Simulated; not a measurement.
# What GeCl2 (model cell, started as rutile) distorts into, part 2 of 2

Which phase does GeCl2 (model cell, started as rutile) fall into along its unstable mode, and how much energy does it gain?

DFT r2SCAN, scalar-relativistic, plane waves, PAW.

So far. Step 4 (The mode frozen in, largest atomic shift 0.22 Å): The run ends at a pressure of 1.85 GPa, with forces up to 0.12 eV/Å. Step 5 (Energy along the mode, all amplitudes (two of the runs …): The lowest of the steps tried is at 0.22 Å, 20.0 meV/atom below the parent; the bottom of the well need not coincide with a step.

The structure was built from a prototype and need not be the compound's stable phase.

### Step 6. Relaxing from the distorted cell

Starting from the lowest point found, all atoms and the cell are let go, so that strain and other modes of the same symmetry can join in.

Input file input.yaml:

```yaml
crystal:
  lattice:
    - [6.3207850091, 0.0, 0.0]
    - [0.0, 6.3207850091, 0.0]
    - [0.0, 0.0, 7.8904741693]
  atoms:
    - { symbol: Ge, position: [-0.0191294813, 0.0191294813, 0.0] }
    - { symbol: Ge, position: [0.0191294813, -0.0191294813, 0.5] }
    - { symbol: Ge, position: [0.5191294813, 0.5191294813, 0.25] }
    - { symbol: Ge, position: [0.4808705187, 0.4808705187, 0.75] }
    - { symbol: Cl, position: [0.2916012524, 0.3056865678, -0.0267158085] }
    - { symbol: Cl, position: [0.3056865678, 0.2916012524, 0.5267158085] }
    - { symbol: Cl, position: [0.6943134322, 0.7083987476, 0.0267158085] }
    - { symbol: Cl, position: [0.7083987476, 0.6943134322, 0.4732841915] }
    - { symbol: Cl, position: [0.8056865678, 0.2083987476, 0.2232841915] }
    - { symbol: Cl, position: [0.7916012524, 0.1943134322, 0.7767158085] }
    - { symbol: Cl, position: [0.2083987476, 0.8056865678, 0.2767158085] }
    - { symbol: Cl, position: [0.1943134322, 0.7916012524, 0.7232841915] }
kpoints:
  mp_grid: { grid: [4, 4, 4] }
hamiltonian:
  xc: r2scan
scf:
  occupations: { method: fixed }
output:
  forces: true
  stress: true
  eigenvalues: true
relax:
  adjacent_minimum: "off"
  f_tol: 0.002
  max_steps: 120
  cell: { stress_tol: 0.03 }
```

Launch:

```
dft run input.yaml --threads 8 --pin off --max-ram 14336MiB --backend cpu --events-out ev --progress --plain --runs-dir out
```

Numbers of over 12 decimals in the logs are rounded to 6 here.

What it wrote:

```text
[...]
Crystal: 12 atoms, lattice volume = 315.243 Å³
Basis set: ecut = 500 eV, 8073 PW (Γ), exchange–correlation on 192×192×240 points (64 copies of the dense FFT grid, shifted against one another)
Bands: 68, of which v1, the nominal top of the filled ones, is band 56 counted from 1 (55 counted from 0)
Symmetry: 8 space group operations
[...]
k-points: 18 of 64
[...]
SCF iter   1: F=—  HF=-25889.624533 eV  |F-HF|=—  |Δ(HF+E_count)|=         —  Δρ=5.14e-3  dr2=5.16e-2  dr2_τ=2.44e-2  ethr=1.77e-3  ⟨swp⟩=5.0  Hψ=4007  notcnv=0  defer=169
[...]
SCF iter   7: F=-25889.672152 eV  HF=-25889.672152 eV  |F-HF|=4.51e-8  |Δ(HF+E_count)|=   3.84e-7  Δρ=3.08e-6  dr2=4.71e-8  dr2_τ=1.72e-9  ethr=8.93e-11  ⟨swp⟩=12.3  Hψ=6137  notcnv=0
SCF 1 converged in 7 iterations: F = -25889.672152 eV  dr2 = 4.71e-8
[...]
relax step   1: F+E_penalty+E_count = -25889.67215202 eV  Δ(F+E_penalty+E_count) = +0.000e0 eV  max|allowed force component| = 1.156e-1 eV/Å  Δτ_max = 0.0000 Å  P = +1.850 GPa  Ω = 315.243 Å³  (7 SCF iters, dr2 threshold 1.00e-7 eV, accepted)
Crystal: 12 atoms, lattice volume = 343.896 Å³
Basis set: ecut = 500 eV, 8697 PW (Γ), exchange–correlation on 192×192×240 points (64 copies of the dense FFT grid, shifted against one another)
[...]
iter 1 solved again at ethr=2.34e-4 eV; its pass at ethr=3.10e-3 eV (dr2=2.62e-1 eV) is discarded
[...]
SCF iter   7: F=-25889.884600 eV  HF=-25889.884599 eV  |F-HF|=7.89e-7  |Δ(HF+E_count)|=   8.53e-6  Δρ=1.16e-5  dr2=7.65e-7  dr2_τ=3.05e-8  ethr=1.07e-9  ⟨swp⟩=9.3  Hψ=6304  notcnv=0
SCF 2 converged in 7 iterations: F = -25889.884600 eV  dr2 = 7.65e-7
[...]
relax step   2: F+E_penalty+E_count = -25889.88460025 eV  Δ(F+E_penalty+E_count) = -2.124e-1 eV  max|allowed force component| = 2.265e-1 eV/Å  Δτ_max = 0.1009 Å  P = -0.651 GPa  Ω = 343.896 Å³  energy of the carried Pulay correction = -3.775e-3 eV  (7 SCF iters, dr2 threshold 1.20e-6 eV, accepted)
Crystal: 12 atoms, lattice volume = 345.494 Å³
Basis set: ecut = 500 eV, 8779 PW (Γ), exchange–correlation on 192×192×240 points (64 copies of the dense FFT grid, shifted against one another)
[...]
SCF iter   6: F=-25889.924326 eV  HF=-25889.924327 eV  |F-HF|=6.23e-7  |Δ(HF+E_count)|=   2.35e-6  Δρ=1.26e-5  dr2=4.65e-7  dr2_τ=1.21e-8  ethr=1.07e-9  ⟨swp⟩=11.2  Hψ=6003  notcnv=0
SCF 3 converged in 6 iterations: F = -25889.924326 eV  dr2 = 4.65e-7
[...]
relax step   3: F+E_penalty+E_count = -25889.92432592 eV  Δ(F+E_penalty+E_count) = -3.973e-2 eV  max|allowed force component| = 2.088e-1 eV/Å  Δτ_max = 0.0723 Å  P = -0.682 GPa  Ω = 345.494 Å³  energy of the carried Pulay correction = -3.976e-3 eV  (6 SCF iters, dr2 threshold 1.20e-6 eV, accepted)
[...]
relax step   4: F+E_penalty+E_count = -25890.02120298 eV  Δ(F+E_penalty+E_count) = -9.688e-2 eV  max|allowed force component| = 1.315e-1 eV/Å  Δτ_max = 0.1270 Å  P = -0.309 GPa  Ω = 348.406 Å³  energy of the carried Pulay correction = -4.339e-3 eV  (7 SCF iters, dr2 threshold 1.20e-6 eV, accepted)
[...]
relax step   5: F+E_penalty+E_count = -25890.03600421 eV  Δ(F+E_penalty+E_count) = -1.480e-2 eV  max|allowed force component| = 1.424e-1 eV/Å  Δτ_max = 0.0552 Å  P = +0.454 GPa  Ω = 354.311 Å³  energy of the carried Pulay correction = -5.067e-3 eV  (7 SCF iters, dr2 threshold 1.08e-6 eV, accepted)
[...]
relax step   6: F+E_penalty+E_count = -25890.04069285 eV  Δ(F+E_penalty+E_count) = -4.689e-3 eV  max|allowed force component| = 4.951e-2 eV/Å  Δτ_max = 0.0953 Å  P = -0.245 GPa  Ω = 357.664 Å³  energy of the carried Pulay correction = -5.475e-3 eV  (7 SCF iters, dr2 threshold 1.20e-6 eV, accepted)
[...]
relax step   7: F+E_penalty+E_count = -25890.05553495 eV  Δ(F+E_penalty+E_count) = -1.484e-2 eV  max|allowed force component| = 1.013e-2 eV/Å  Δτ_max = 0.0346 Å  P = +0.062 GPa  Ω = 353.548 Å³  energy of the carried Pulay correction = -4.974e-3 eV  (7 SCF iters, dr2 threshold 2.79e-7 eV, accepted)
[...]
relax step   8: F+E_penalty+E_count = -25890.05559822 eV  Δ(F+E_penalty+E_count) = -6.327e-5 eV  max|allowed force component| = 7.297e-3 eV/Å  Δτ_max = 0.0102 Å  P = -0.056 GPa  Ω = 355.520 Å³  energy of the carried Pulay correction = -5.215e-3 eV  (6 SCF iters, dr2 threshold 4.82e-8 eV, accepted)
[...]
relax step   9: F+E_penalty+E_count = -25890.05594314 eV  Δ(F+E_penalty+E_count) = -3.449e-4 eV  max|allowed force component| = 5.710e-4 eV/Å  Δτ_max = 0.0030 Å  P = +0.002 GPa  Ω = 354.577 Å³  energy of the carried Pulay correction = -5.100e-3 eV  (6 SCF iters, dr2 threshold 2.65e-8 eV, accepted)
Basis set: ecut = 500 eV, 8987 PW (Γ), exchange–correlation on 192×192×256 points (64 copies of the dense FFT grid, shifted against one another)
[...]
SCF iter   8: F=-25890.061689 eV  HF=-25890.061689 eV  |F-HF|=0.00e0  |Δ(HF+E_count)|=  6.91e-11  Δρ=1.88e-8  dr2=2.58e-12  dr2_τ=9.79e-14  ethr=1.00e-12  ⟨swp⟩=4.0  Hψ=3816  notcnv=0
SCF 10 converged in 8 iterations: F = -25890.061689 eV  dr2 = 2.58e-12
relax step  10: F+E_penalty+E_count = -25890.06168928 eV  Δ(F+E_penalty+E_count) = -5.746e-3 eV  max|allowed force component| = 6.098e-4 eV/Å  Δτ_max = 0.0000 Å  P = +0.002 GPa  Ω = 354.577 Å³  stress off target by 3.02e-3 GPa  SCF on the basis re-selected at this cell (its energy is not comparable with the rows above)  (8 SCF iters)
basis re-selected at this cell: Δ(F+E_penalty+E_count) = -5.746e-3 eV, ΔP = +0.000 GPa vs the last step (what re-selecting the basis moved, of the pressure what is left beyond the Pulay correction that the steps carried, after the strain that the cell walked since its last selection, with what the two solves' SCF thresholds leave and, on support functions, any second-order correction that the steps lacked; it is no measure of the basis error at this ecutwfc). The dense FFT grid was sized anew with the basis: this SCF ran on 48×48×64 points, the steps before it on 48×48×60, so part of this shift can come from that change (see relax.cell in the input reference). [rest of the remark cut]
SCF converged after 8 iterations
Free energy (F): -25890.061689 eV
[...]
Internal energy: -25890.061689 eV  (E = F + TS)
E sigma→0 (E₀):  -25890.061689 eV
Fermi energy:    1.660893 eV
[...]
--- Forces (eV/Å), atoms counted from 1 ---
  atom   1  Ge     0.00060976    -0.00060976    -0.00000000
  atom   2  Ge    -0.00060976     0.00060976    -0.00000000
  atom   3  Ge    -0.00060976    -0.00060976     0.00000000
  atom   4  Ge     0.00060976     0.00060976    -0.00000000
  atom   5  Cl    -0.00035215    -0.00009363    -0.00005647
  atom   6  Cl    -0.00009363    -0.00035215     0.00005647
  atom   7  Cl     0.00009363     0.00035215     0.00005647
  atom   8  Cl     0.00035215     0.00009363    -0.00005647
  atom   9  Cl    -0.00009363     0.00035215    -0.00005647
  atom  10  Cl    -0.00035215     0.00009363     0.00005647
  atom  11  Cl     0.00035215    -0.00009363     0.00005647
  atom  12  Cl     0.00009363    -0.00035215    -0.00005647
  max |Σ_I F_I| component: 2.52e-17 eV/Å
--- Stress (GPa, compression-positive) ---
        0.003024       0.000000       0.000000
        0.000000       0.003024       0.000000
        0.000000       0.000000       0.000480
  P = ⅓ Tr σ = 0.0022 GPa (0.022 kbar)
--- Band table (eV; the first three rows and the last of 18) ---
  k-point 0: bands = [... 52 lower, 0.3512, 0.9350, 0.9350, 1.6609, 4.8014, 5.2475, 5.2475, 5.5735, ... 8 higher]
  k-point 1: bands = [... 52 lower, 0.3188, 0.6985, 1.2582, 1.6439, 4.8726, 5.2004, 5.5364, 5.6585, ... 8 higher]
  k-point 2: bands = [... 52 lower, 0.4344, 0.4344, 1.5257, 1.5257, 5.0827, 5.0827, 5.7708, 5.7708, ... 8 higher]
  k-point 17: bands = [... 52 lower, 0.7606, 0.7606, 0.7606, 0.7606, 5.6894, 5.6894, 5.6894, 5.6894, ... 8 higher]
--- Relaxed structure (9 steps of the walk, 9 accepted, 1 SCFs on fresh bases) ---
  F+E_penalty+E_count = -25890.06168928 eV   max|allowed force component| = 6.098e-4 eV/Å   (the final SCF, on the basis selected at the relaxed cell)
  cell:  # Å, volume = 354.5766 Å³
    - [6.359626, 0, 0.0]
    - [0, 6.359626, 0]
    - [0.0, 0, 8.766916]
  atoms:
    - { symbol: Ge, position: [-0.029719, 0.029719, 0] }
    - { symbol: Ge, position: [0.029719, -0.029719, 0.500000] }
    - { symbol: Ge, position: [0.529719, 0.529719, 0.250000] }
    - { symbol: Ge, position: [0.470281, 0.470281, 0.750000] }
    - { symbol: Cl, position: [0.261203, 0.342802, -0.052703] }
    - { symbol: Cl, position: [0.342802, 0.261203, 0.552703] }
    - { symbol: Cl, position: [0.657198, 0.738797, 0.052703] }
    - { symbol: Cl, position: [0.738797, 0.657198, 0.447297] }
    - { symbol: Cl, position: [0.842802, 0.238797, 0.197297] }
    - { symbol: Cl, position: [0.761203, 0.157198, 0.802703] }
    - { symbol: Cl, position: [0.238797, 0.842802, 0.302703] }
    - { symbol: Cl, position: [0.157198, 0.761203, 0.697297] }
```

Elapsed: 2.9 min, on 8 threads of Arm Neoverse N1, shared host; peak memory 2.1 GiB.

Relaxation path:

| step | energy less that of the first step (eV) | largest force component (eV/Å) | pressure (GPa) | volume (Å³) |
| --- | --- | --- | --- | --- |
| 1 | 0.0000 | 0.1156 | 1.85 | 315.24 |
| 2 | -0.2124 | 0.2265 | -0.65 | 343.90 |
| 3 | -0.2522 | 0.2088 | -0.68 | 345.49 |
| 4 | -0.3491 | 0.1315 | -0.31 | 348.41 |
| 5 | -0.3639 | 0.1424 | 0.45 | 354.31 |
| 6 | -0.3685 | 0.0495 | -0.25 | 357.66 |
| 7 | -0.3834 | 0.0101 | 0.06 | 353.55 |
| 8 | -0.3834 | 0.0073 | -0.06 | 355.52 |
| 9 | -0.3838 | 0.0006 | 0.00 | 354.58 |
| 10* | -0.3895 | 0.0006 | 0.00 | 354.58 |

Relaxation steps marked * repeat the geometry before them on a plane-wave basis chosen anew for their cell, so energy and pressure can jump there.

Forces are held to the 8 operations that the run works with; a distortion that breaks them can't arise in this run.

| conventional cell, symmetrised | before | after | change |
| --- | --- | --- | --- |
| a (Å) | 6.321 | 6.360 | +0.6 % |
| b (Å) | 6.321 | 6.360 | +0.6 % |
| c (Å) | 7.890 | 8.767 | +11.1 % |
| volume (Å³/atom) | 26.27 | 29.55 | +12.5 % |

The atoms that moved most (Å, as changes of fractional coordinates times the final cell):

| atom | dx | dy | dz | length |
| --- | --- | --- | --- | --- |
| Cl9 | 0.236 | 0.193 | -0.228 | 0.381 |
| Cl6 | 0.236 | -0.193 | 0.228 | 0.381 |
| Cl5 | -0.193 | 0.236 | -0.228 | 0.381 |
| Cl10 | -0.193 | -0.236 | 0.228 | 0.381 |
| Cl12 | -0.236 | -0.193 | -0.228 | 0.381 |
| Cl7 | -0.236 | 0.193 | 0.228 | 0.381 |
| Cl11 | 0.193 | 0.236 | 0.228 | 0.381 |
| Cl8 | 0.193 | -0.236 | -0.228 | 0.381 |

The relaxed structure:

```cif
data_structure
_symmetry_space_group_name_H-M 'P 1'
_symmetry_Int_Tables_number 1
_cell_length_a 6.3596
_cell_length_b 6.3596
_cell_length_c 8.7669
_cell_angle_alpha 90.000
_cell_angle_beta 90.000
_cell_angle_gamma 90.000
_cell_volume 354.58
loop_
_atom_site_label
_atom_site_type_symbol
_atom_site_fract_x
_atom_site_fract_y
_atom_site_fract_z
_atom_site_occupancy
Ge1 Ge 0.97028 0.02972 0.00000 1
Ge2 Ge 0.02972 0.97028 0.50000 1
Ge3 Ge 0.52972 0.52972 0.25000 1
Ge4 Ge 0.47028 0.47028 0.75000 1
Cl5 Cl 0.26120 0.34280 0.94730 1
Cl6 Cl 0.34280 0.26120 0.55270 1
Cl7 Cl 0.65720 0.73880 0.05270 1
Cl8 Cl 0.73880 0.65720 0.44730 1
Cl9 Cl 0.84280 0.23880 0.19730 1
Cl10 Cl 0.76120 0.15720 0.80270 1
Cl11 Cl 0.23880 0.84280 0.30270 1
Cl12 Cl 0.15720 0.76120 0.69730 1
```

Numbers from this step:

```yaml
pressure: 0.002176 GPa
gap_on_the_k_mesh: 3.086 eV
volume_per_atom: 29.55 Å³
```

The distorted start has space group P4_32_12; the relaxation ends in P4_32_12.

### Step 7. Outcome

```yaml
unstable_mode_of_the_parent: q = (0, 0, -0.5), 105i cm⁻¹
depth_at_the_lowest_point_sampled: 20.0 meV/atom
largest_atomic_shift_at_that_point: 0.22 Å
space_group_reached_within_0p01_a: P4_32_12
energy_gained_over_the_parent_first_relaxation_on_the_mesh_of_the_frozen_mode: 52.4 meV/atom
volume_per_atom_phase_reached: 29.5 Å³
gap_on_the_k_mesh_phase_reached: 3.09 eV
```

In words: Along this mode the structure falls into P4_32_12, 52.4 meV/atom below the parent. At the parent's cell the well is 19.95 meV/atom deep on the steps tried, with its lowest point at a shift of 0.22 Å. Relaxing atoms and cell changes the gain by +32.46 meV/atom against the lowest step (energies at zero smearing). Most of the total comes from this relaxation. The modes of the phase reached were not computed on this path. Of the 6 patterns followed to their end from this parent, this one reaches the lowest energy. Each path keeps the symmetry of its pattern, so a lower phase may lie along a pattern not tried. The q mesh is too sparse to interpolate, so only the solved wavevectors are given. The program warns that the interpolation holds no quadrupole term, so branches close to Γ can be off in this crystal. The volume moved by more than a tenth on the k mesh of the start, so the energy gain is rough. The starting cell was built on a prototype and not taken from a measurement, so the phase need not exist.

[Logs are printed without paths, hosts, clocks, repeated set-up lines and the standing remarks that a program may print on its own settings, such as how far it seeks lower states.]

[Hosts, paths, dates, database ids (printed as entryN), source tags and the programs' standing remarks are cut or masked in the printed files.]
